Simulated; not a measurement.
## Ag(100) / 2 layers LiF / Ag(100): current against voltage

Wanted: I(V), the biased transmission and the potential profile of Ag(100) / 2 layers LiF / Ag(100).

Calculated with an electronic-structure code; plane-wave DFT, PBE+D3(BJ), PAW files; relaxation of a short slab with its lowest layers held; PAW set soft_1, in the first sound run; inputs show where later runs differ.

## 1. Set-up

The cell holds 12 atoms: 8 Ag, 2 F and 2 Li. Its edges and angles: a = 2.889 Å, b = 2.889 Å, c = 35.042 Å, α = 90.0°, β = 90.0°, γ = 90.0°. It derives from LiF and Ag. Vacuum lies along c.

## 2. Relaxation of a short slab

The distances at the junction aren't known in advance. A short slab of four layers a side finds them cheaply; its lowest layers are held. D3(BJ) dispersion is added in case the barrier binds weakly; it also acts between the metal's atoms, where it tends to overbind.

input.yaml reads:

```yaml
crystal:
  lattice:
    - [2.8893797293, 0.0, 0.0]
    - [0.0, 2.8893797293, 0.0]
    - [0.0, 0.0, 35.0419434487]
  atoms:
    - { symbol: Ag, position: [0.5, 0.5, 0.17122338] }
    - { symbol: Ag, position: [0.0, 0.0, 0.2295277946] }
    - { symbol: Ag, position: [0.5, 0.5, 0.2878322093] }
    - { symbol: Ag, position: [0.0, 0.0, 0.3461366239] }
    - { symbol: F, position: [0.0, 0.0, 0.4288945909] }
    - { symbol: Li, position: [0.5, 0.5, 0.4288945909] }
    - { symbol: F, position: [0.5, 0.5, 0.4854937191] }
    - { symbol: Li, position: [0.0, 0.0, 0.4854937191] }
    - { symbol: Ag, position: [0.5, 0.5, 0.5682516861] }
    - { symbol: Ag, position: [0.0, 0.0, 0.6265561007] }
    - { symbol: Ag, position: [0.5, 0.5, 0.6848605153] }
    - { symbol: Ag, position: [0.0, 0.0, 0.74316493] }
kpoints:
  mp_grid: { grid: [9, 9, 1] }
hamiltonian:
  xc: pbe
  dispersion: d3bj
  pseudopotentials: { kind: paw, paw: { folder: soft_1 } }
scf:
  occupations: { method: fermi_dirac, width: 0.1 }
relax:
  f_tol: 0.03
  max_steps: 80
  constraints: [{ sites: [0, 1] }]
output:
  write_potential: true
  write_density: true
  volumetric_format: npy
```

Started as:

```console
$ dft run input.yaml --threads 4 --pin off --max-ram 15360MiB --backend cpu --events-out ev --progress --plain --runs-dir out
```

Numbers of over 12 decimals in the logs are rounded to 6 here.

Log:

```text
Warning: crystal.symmetry: narrowed to the stabiliser of the relax constraints — unitary ops 16 → 8; lowered at sites 0, 1, 10, 11 (the operations that carried what is held of a site onto what its image site leaves free; the constrained walk keeps no symmetry that its constraints do not admit)
Engine: dft, aarch64-unknown-linux-gnu
Pseudopotentials: kind: paw
Pseudopotential: Ag, paw, valence charge 19, recommended cutoff 420 eV (normal), soft_1/Ag.paw
Pseudopotential: F, paw, valence charge 7, recommended cutoff 420 eV (normal), soft_1/F.paw
Pseudopotential: Li, paw, valence charge 3, recommended cutoff 420 eV (normal), soft_1/Li.paw
Functional definition: PBE
  parameter kappa = 0.804
  parameter beta = 0.066725
  exchange = pbe_x(kappa = kappa, mu = beta*pi^2/3)
  correlation = pbe_c(beta = beta)
Crystal: 12 atoms, lattice volume = 292.548 Å³
Basis set: ecut = 420 eV, 5673 PW (Γ), exchange–correlation on 40×40×480 points (8 copies of the dense FFT grid, shifted against one another)
Bands: 104, of which v1, the nominal top of the filled ones, is band 86 counted from 1 (85 counted from 0)
Symmetry: 8 space group operations
k-points: 15 of 81
Non-local potential: Ag, projectors of the file, l = 0: 3, l = 1: 2, l = 2: 2, l = 3: 1
Non-local potential: F, projectors of the file, l = 0: 2, l = 1: 2, l = 2: 1
Non-local potential: Li, projectors of the file, l = 0: 3, l = 1: 2, l = 2: 1
PAW form: soft (Blöchl's): semilocal exchange-correlation on the pseudo side does not see the compensation charge
PAW one-centre angular grid: Ag, 590 points (default); XC on 64 Gauss nodes
PAW one-centre angular grid: F, 110 points (default); XC on 64 Gauss nodes
PAW one-centre angular grid: Li, 110 points (default); XC on 96 Gauss nodes
Initial density: superposition of atomic densities (neutral atoms: chi_scale 0, normalization atom)
Initial wavefunctions: pseudopotential atomic-orbital guess
Functional: x = pbe(κ = 0.804, μ = 0.219515), c = pbe(β = 0.066725)
SCF iter   1: F=—  HF=-62764.035949 eV  |F-HF|=—  |Δ(HF+E_count)|=         —  Δρ=6.28e-2  dr2=2.20e1  ethr=3.10e-3  ⟨swp⟩=6.8  Hψ=6139  notcnv=0  defer=40
preconditioner: auto → LDOS  [metal: Δε(μ)=0.096 eV  Ē_g=9.401 eV  σ=0.100 eV  W_gap=0.23  n_scr=78 (ndim 8)  ℏωp=21.7 eV  f_vac=0.346  D(μ)=2.44/eV (n_scr^D=12)  β→1.0]
SCF iter   2: F=—  HF=-62764.240946 eV  |F-HF|=—  |Δ(HF+E_count)|=   2.05e-1  Δρ=8.16e-2  dr2=1.48e1  ethr=3.10e-3  ⟨swp⟩=3.3  Hψ=3782  notcnv=0  defer=102
SCF iter   3: F=—  HF=-62759.719478 eV  |F-HF|=—  |Δ(HF+E_count)|=    4.52e0  Δρ=7.28e-3  dr2=2.61e-1  ethr=3.10e-3  ⟨swp⟩=2.3  Hψ=3079  notcnv=0  defer=122
SCF iter   4: F=—  HF=-62759.668223 eV  |F-HF|=—  |Δ(HF+E_count)|=   5.13e-2  Δρ=2.78e-3  dr2=3.05e-2  ethr=1.51e-4  ⟨swp⟩=2.0  Hψ=2666  notcnv=0  defer=129
SCF iter   5: F=—  HF=-62759.666963 eV  |F-HF|=—  |Δ(HF+E_count)|=   1.26e-3  Δρ=1.70e-3  dr2=8.19e-3  ethr=1.77e-5  ⟨swp⟩=2.1  Hψ=2656  notcnv=0  defer=129
SCF iter   6: F=—  HF=-62759.665863 eV  |F-HF|=—  |Δ(HF+E_count)|=   1.10e-3  Δρ=3.55e-4  dr2=8.68e-4  ethr=4.76e-6  ⟨swp⟩=2.0  Hψ=2482  notcnv=0  defer=129
SCF iter   7: F=—  HF=-62759.666037 eV  |F-HF|=—  |Δ(HF+E_count)|=   1.74e-4  Δρ=1.78e-4  dr2=1.81e-4  ethr=5.05e-7  ⟨swp⟩=2.0  Hψ=2248  notcnv=0  defer=129
SCF iter   8: F=—  HF=-62759.666042 eV  |F-HF|=—  |Δ(HF+E_count)|=   5.05e-6  Δρ=4.81e-5  dr2=2.57e-5  ethr=1.05e-7  ⟨swp⟩=2.0  Hψ=2192  notcnv=0  defer=129
SCF iter   9: F=-62759.666042 eV  HF=-62759.666043 eV  |F-HF|=1.60e-6  |Δ(HF+E_count)|=   1.26e-6  Δρ=2.44e-5  dr2=2.38e-6  ethr=1.31e-8  ⟨swp⟩=10.9  Hψ=13293  notcnv=0
SCF 1 converged in 9 iterations: F = -62759.666042 eV  dr2 = 2.38e-6
  greatest PAW one-centre occupation: 1.001 electrons in one spin orbital (limit 2), on the Ag atom at site 1 (counted from 0), in its partial waves of l = 0
relax step   1: F+E_penalty+E_count = -62759.66604160 eV  Δ(F+E_penalty+E_count) = +0.000e0 eV  max|allowed force component| = 1.862e-1 eV/Å  Δτ_max = 0.0000 Å  (9 SCF iters, dr2 threshold 2.25e-5 eV, accepted)
Initial density: handed on by an earlier stage of this run
Initial wavefunctions: those handed on with the density
iter 1 solved again at ethr=1.26e-4 eV; its pass at ethr=3.10e-3 eV (dr2=2.16e-1 eV) is discarded
SCF iter   1: F=—  HF=-62759.738177 eV  |F-HF|=—  |Δ(HF+E_count)|=         —  Δρ=6.34e-3  dr2=2.25e-1  ethr=1.26e-4  ⟨swp⟩=1.4  Hψ=5826  notcnv=0  defer=107
preconditioner: auto → LDOS  [metal: Δε(μ)=0.022 eV  Ē_g=10.546 eV  σ=0.100 eV  W_gap=0.05  n_scr=78 (ndim 8)  ℏωp=22.1 eV  f_vac=0.357  D(μ)=2.17/eV (n_scr^D=12)  β→1.0]
SCF iter   2: F=—  HF=-62759.721547 eV  |F-HF|=—  |Δ(HF+E_count)|=   1.66e-2  Δρ=5.91e-3  dr2=1.72e-1  ethr=1.26e-4  ⟨swp⟩=2.1  Hψ=2739  notcnv=0  defer=107
SCF iter   3: F=—  HF=-62759.684069 eV  |F-HF|=—  |Δ(HF+E_count)|=   3.75e-2  Δρ=1.54e-3  dr2=9.00e-3  ethr=9.98e-5  ⟨swp⟩=2.0  Hψ=2664  notcnv=0  defer=126
SCF iter   4: F=—  HF=-62759.682579 eV  |F-HF|=—  |Δ(HF+E_count)|=   1.49e-3  Δρ=6.05e-4  dr2=1.43e-3  ethr=5.23e-6  ⟨swp⟩=2.7  Hψ=2682  notcnv=0  defer=126
SCF iter   5: F=—  HF=-62759.682253 eV  |F-HF|=—  |Δ(HF+E_count)|=   3.26e-4  Δρ=1.72e-4  dr2=2.56e-4  ethr=8.33e-7  ⟨swp⟩=2.0  Hψ=2112  notcnv=0  defer=126
SCF iter   6: F=—  HF=-62759.682242 eV  |F-HF|=—  |Δ(HF+E_count)|=   1.09e-5  Δρ=4.89e-5  dr2=1.95e-5  ethr=1.49e-7  ⟨swp⟩=2.1  Hψ=2123  notcnv=0  defer=125
SCF iter   7: F=-62759.682240 eV  HF=-62759.682240 eV  |F-HF|=6.96e-9  |Δ(HF+E_count)|=   1.46e-6  Δρ=1.05e-5  dr2=7.93e-7  ethr=1.26e-9  ⟨swp⟩=9.5  Hψ=12229  notcnv=0
SCF 2 converged in 7 iterations: F = -62759.682240 eV  dr2 = 7.93e-7
  greatest PAW one-centre occupation: 1.001 electrons in one spin orbital (limit 2), on the Ag atom at site 9 (counted from 0), in its partial waves of l = 0
relax step   2: F+E_penalty+E_count = -62759.68224030 eV  Δ(F+E_penalty+E_count) = -1.620e-2 eV  max|allowed force component| = 1.194e-1 eV/Å  Δτ_max = 0.1949 Å  (7 SCF iters, dr2 threshold 2.17e-6 eV, accepted)
SCF iter   1: F=—  HF=-62759.700246 eV  |F-HF|=—  |Δ(HF+E_count)|=         —  Δρ=2.63e-3  dr2=3.56e-2  ethr=2.26e-4  ⟨swp⟩=4.3  Hψ=3488  notcnv=0  defer=129
preconditioner: auto → LDOS  [metal: Δε(μ)=0.036 eV  Ē_g=10.583 eV  σ=0.100 eV  W_gap=0.09  n_scr=78 (ndim 8)  ℏωp=22.1 eV  f_vac=0.358  D(μ)=2.19/eV (n_scr^D=12)  β→1.0]
SCF iter   2: F=—  HF=-62759.697280 eV  |F-HF|=—  |Δ(HF+E_count)|=   2.97e-3  Δρ=2.34e-3  dr2=2.49e-2  ethr=2.07e-5  ⟨swp⟩=2.0  Hψ=2934  notcnv=0  defer=129
SCF iter   3: F=—  HF=-62759.691175 eV  |F-HF|=—  |Δ(HF+E_count)|=   6.11e-3  Δρ=7.22e-4  dr2=1.80e-3  ethr=1.45e-5  ⟨swp⟩=2.0  Hψ=2414  notcnv=0  defer=129
SCF iter   4: F=—  HF=-62759.690824 eV  |F-HF|=—  |Δ(HF+E_count)|=   3.51e-4  Δρ=2.22e-4  dr2=1.97e-4  ethr=1.05e-6  ⟨swp⟩=2.1  Hψ=2424  notcnv=0  defer=129
SCF iter   5: F=—  HF=-62759.690794 eV  |F-HF|=—  |Δ(HF+E_count)|=   2.96e-5  Δρ=4.78e-5  dr2=2.65e-5  ethr=1.15e-7  ⟨swp⟩=2.2  Hψ=2307  notcnv=0  defer=129
SCF iter   6: F=—  HF=-62759.690499 eV  |F-HF|=—  |Δ(HF+E_count)|=   2.94e-4  Δρ=1.64e-5  dr2=3.23e-6  ethr=1.54e-8  ⟨swp⟩=2.0  Hψ=2282  notcnv=0  defer=129
SCF iter   7: F=—  HF=-62759.690499 eV  |F-HF|=—  |Δ(HF+E_count)|=   7.24e-8  Δρ=6.19e-6  dr2=3.01e-7  ethr=1.88e-9  ⟨swp⟩=2.0  Hψ=2160  notcnv=0  defer=129
SCF iter   8: F=-62759.690499 eV  HF=-62759.690499 eV  |F-HF|=1.05e-8  |Δ(HF+E_count)|=   1.01e-7  Δρ=2.66e-6  dr2=2.29e-8  ethr=5.81e-11  ⟨swp⟩=9.2  Hψ=10008  notcnv=0
SCF 3 converged in 8 iterations: F = -62759.690499 eV  dr2 = 2.29e-8
relax step   3: F+E_penalty+E_count = -62759.69049946 eV  Δ(F+E_penalty+E_count) = -8.259e-3 eV  max|allowed force component| = 4.573e-2 eV/Å  Δτ_max = 0.0683 Å  (8 SCF iters, accepted)
[...]
relax step   4: F+E_penalty+E_count = -62759.69437612 eV  Δ(F+E_penalty+E_count) = -3.877e-3 eV  max|allowed force component| = 1.651e-2 eV/Å  Δτ_max = 0.1190 Å  (8 SCF iters, accepted)
SCF iter   1: F=—  HF=-62759.703363 eV  |F-HF|=—  |Δ(HF+E_count)|=         —  Δρ=2.48e-3  dr2=3.19e-2  ethr=1.73e-4  ⟨swp⟩=4.5  Hψ=3472  notcnv=0  defer=123
preconditioner: auto → LDOS  [metal: Δε(μ)=0.020 eV  Ē_g=10.616 eV  σ=0.100 eV  W_gap=0.05  n_scr=78 (ndim 8)  ℏωp=22.1 eV  f_vac=0.361  D(μ)=2.26/eV (n_scr^D=12)  β→1.0]
SCF iter   2: F=—  HF=-62759.700748 eV  |F-HF|=—  |Δ(HF+E_count)|=   2.61e-3  Δρ=2.18e-3  dr2=2.26e-2  ethr=1.86e-5  ⟨swp⟩=2.1  Hψ=3003  notcnv=0  defer=127
SCF iter   3: F=—  HF=-62759.695522 eV  |F-HF|=—  |Δ(HF+E_count)|=   5.23e-3  Δρ=6.48e-4  dr2=1.68e-3  ethr=1.31e-5  ⟨swp⟩=2.0  Hψ=2465  notcnv=0  defer=127
SCF iter   4: F=—  HF=-62759.695242 eV  |F-HF|=—  |Δ(HF+E_count)|=   2.80e-4  Δρ=2.14e-4  dr2=2.45e-4  ethr=9.78e-7  ⟨swp⟩=2.1  Hψ=2400  notcnv=0  defer=127
SCF iter   5: F=—  HF=-62759.695212 eV  |F-HF|=—  |Δ(HF+E_count)|=   2.99e-5  Δρ=6.18e-5  dr2=4.20e-5  ethr=1.43e-7  ⟨swp⟩=2.2  Hψ=2398  notcnv=0  defer=127
SCF iter   6: F=—  HF=-62759.695076 eV  |F-HF|=—  |Δ(HF+E_count)|=   1.36e-4  Δρ=1.47e-5  dr2=2.54e-6  ethr=2.44e-8  ⟨swp⟩=2.0  Hψ=2263  notcnv=0  defer=128
SCF iter   7: F=—  HF=-62759.695076 eV  |F-HF|=—  |Δ(HF+E_count)|=   5.10e-8  Δρ=6.33e-6  dr2=3.27e-7  ethr=1.48e-9  ⟨swp⟩=2.0  Hψ=2168  notcnv=0  defer=128
SCF iter   8: F=-62759.695076 eV  HF=-62759.695076 eV  |F-HF|=3.04e-9  |Δ(HF+E_count)|=   1.23e-7  Δρ=2.03e-6  dr2=1.49e-8  ethr=5.81e-11  ⟨swp⟩=9.2  Hψ=9922  notcnv=0
SCF 5 converged in 8 iterations: F = -62759.695076 eV  dr2 = 1.49e-8
relax step   5: F+E_penalty+E_count = -62759.69507635 eV  Δ(F+E_penalty+E_count) = -7.002e-4 eV  max|allowed force component| = 1.721e-2 eV/Å  Δτ_max = 0.0592 Å  (8 SCF iters, accepted)
NSCF: frozen V_eff on 15 k-points
the band table was solved once a step of the walk had ended and its energy, with any forces and stress, was formed, with the checks that follow a solve (8089 applications of the Hamiltonian). They found nothing against the state; the energy, forces and stress were not computed again (output.eigenvalues in the input reference)
WARN: The output density's exchange-correlation potential varies sharply where the density is thin. Do not read a vacuum level from v_tot or v_xc, or from such a field of the output density. On a cell that repeats whose density bears no net charge and no dipole along the vacuum's axis use v_es (v_loc + v_h of the components); under efield.dipole_correction with no amplitude use v_es + v_field, which holds any externa [...]
SCF converged after 8 iterations
Free energy (F): -62759.695076 eV
Harris-Foulkes:  -62759.695076 eV  (|F-HF|=3.04e-9)
Internal energy: -62759.622160 eV  (E = F + TS)
E sigma→0 (E₀):  -62759.658618 eV
Entropy (-TS):   -0.072917 eV (-6.076 meV/atom)
Fermi energy:    6.964094 eV
--- Per-component energies (eV) ---
  E_band       = -3645.467654
  E_kinetic    = 4173.150371
  E_local      = -241490.183523  (includes V_loc(G=0)·N_el)
  E_nonlocal   = 390.420588
  E_hartree    = 119649.606800
  E_xc         = -1443.752616
  E_vxc        = -1829.995100  (∫ρ·V_xc dr)
  E_paw        = -32104.785809  (= ΣΔE_a)
  E_vpaw       = -4188.057272  (= ΣTr[D̂ρ^β])
  E_aug_tail   = 0.005018  (compensation charges beyond the density's cutoff)
  E_ewald      = 88070.347804
  E_disp       = -4.430792  (pairwise vdW)
  E_smearing   = -0.072917  (= −TS)
  E_closure    = -0.000000  (closes the sum)
  Σ components = -62759.695076   (vs F -62759.695076, Δ=0.00e0)
--- Forces (eV/Å), atoms counted from 1 ---
  atom   1  Ag    -0.00000000     0.00000000     0.01222582
  atom   2  Ag    -0.00000000     0.00000000    -0.01807032
  atom   3  Ag    -0.00000000     0.00000000     0.00642152
  atom   4  Ag     0.00000000     0.00000000     0.00090767
  atom   5  F      0.00000000     0.00000000     0.00716551
  atom   6  Li     0.00000000     0.00000000     0.01720744
  atom   7  F     -0.00000000     0.00000000    -0.01154575
  atom   8  Li     0.00000000     0.00000000    -0.01324889
  atom   9  Ag     0.00000000     0.00000000    -0.00409057
  atom  10  Ag    -0.00000000     0.00000000    -0.00278919
  atom  11  Ag     0.00000000     0.00000000     0.00465705
  atom  12  Ag     0.00000000     0.00000000     0.00120202
  max |Σ_I F_I| component: 4.23e-5 eV/Å
--- Band table (eV; the first three rows and the last of 15) ---
  k-point 0: bands = [... 82 lower, 4.0256, 4.0256, 4.0268, 4.0268, 4.3947, 4.4958, 6.8450, 6.9434, ... 14 higher]
  k-point 1: bands = [... 82 lower, 3.8841, 3.8856, 4.0558, 4.0569, 4.8444, 4.9121, 7.1992, 7.2719, ... 14 higher]
  k-point 2: bands = [... 82 lower, 3.9012, 3.9022, 4.0190, 4.0198, 5.6034, 5.6253, 8.0710, 8.0930, ... 14 higher]
  k-point 14: bands = [... 82 lower, 8.4618, 8.4653, 9.6033, 9.6075, 10.1937, 10.1962, 11.4718, 11.4759, ... 14 higher]
--- Relaxed structure (5 steps of the walk, 5 accepted, 0 SCFs on fresh bases) ---
  F+E_penalty+E_count = -62759.69507635 eV   max|allowed force component| = 1.721e-2 eV/Å
  atoms:
    - { symbol: Ag, position: [0.5, 0.5, 0.171223] }
    - { symbol: Ag, position: [0.0, 0.0, 0.229528] }
    - { symbol: Ag, position: [0.5, 0.5, 0.288163] }
    - { symbol: Ag, position: [0, 0.0, 0.345915] }
    - { symbol: F, position: [0, 0.0, 0.423310] }
    - { symbol: Li, position: [0.5, 0.5, 0.423537] }
    - { symbol: F, position: [0.5, 0.5, 0.479999] }
    - { symbol: Li, position: [0, 0.0, 0.479703] }
    - { symbol: Ag, position: [0.5, 0.5, 0.557329] }
    - { symbol: Ag, position: [0, 0.0, 0.615046] }
    - { symbol: Ag, position: [0.5, 0.5, 0.673690] }
    - { symbol: Ag, position: [0, 0.0, 0.731872] }
```

It took 56 s on 4 threads of Arm Neoverse V2, shared host; peak memory 1 GiB.

Step by step:

```tsv
step	energy less that of the first step (eV)	largest force component (eV/Å)
1	0.0000	0.1862
2	-0.0162	0.1194
3	-0.0245	0.0457
4	-0.0283	0.0165
5	-0.0290	0.0172
```

The atoms that moved most (Å):

```tsv
atom	dx	dy	dz	length
Ag10	0.000	0.000	-0.403	0.403
Ag12	0.000	0.000	-0.396	0.396
Ag11	0.000	0.000	-0.391	0.391
Ag9	0.000	0.000	-0.383	0.383
Li8	0.000	0.000	-0.203	0.203
F5	0.000	0.000	-0.196	0.196
F7	0.000	0.000	-0.193	0.193
Li6	0.000	0.000	-0.188	0.188
```

This step gave:

```yaml
free_energy: -62759.6951 eV
energy_at_zero_smearing: -62759.6586 eV
fermi_energy: 6.964 eV
```

The largest force component on a free atom ends at 0.017 eV/Å, under the tolerance of 0.03, after 5 steps.

(Continued in part 2 of 2.)

[Logs are printed without paths, hosts, clocks, repeated set-up lines and the standing remarks that a program may print on its own settings, such as how far it seeks lower states.]

[Hosts, paths, dates, database ids (printed as entryN), source tags and the programs' standing remarks are cut or masked in the printed files.]
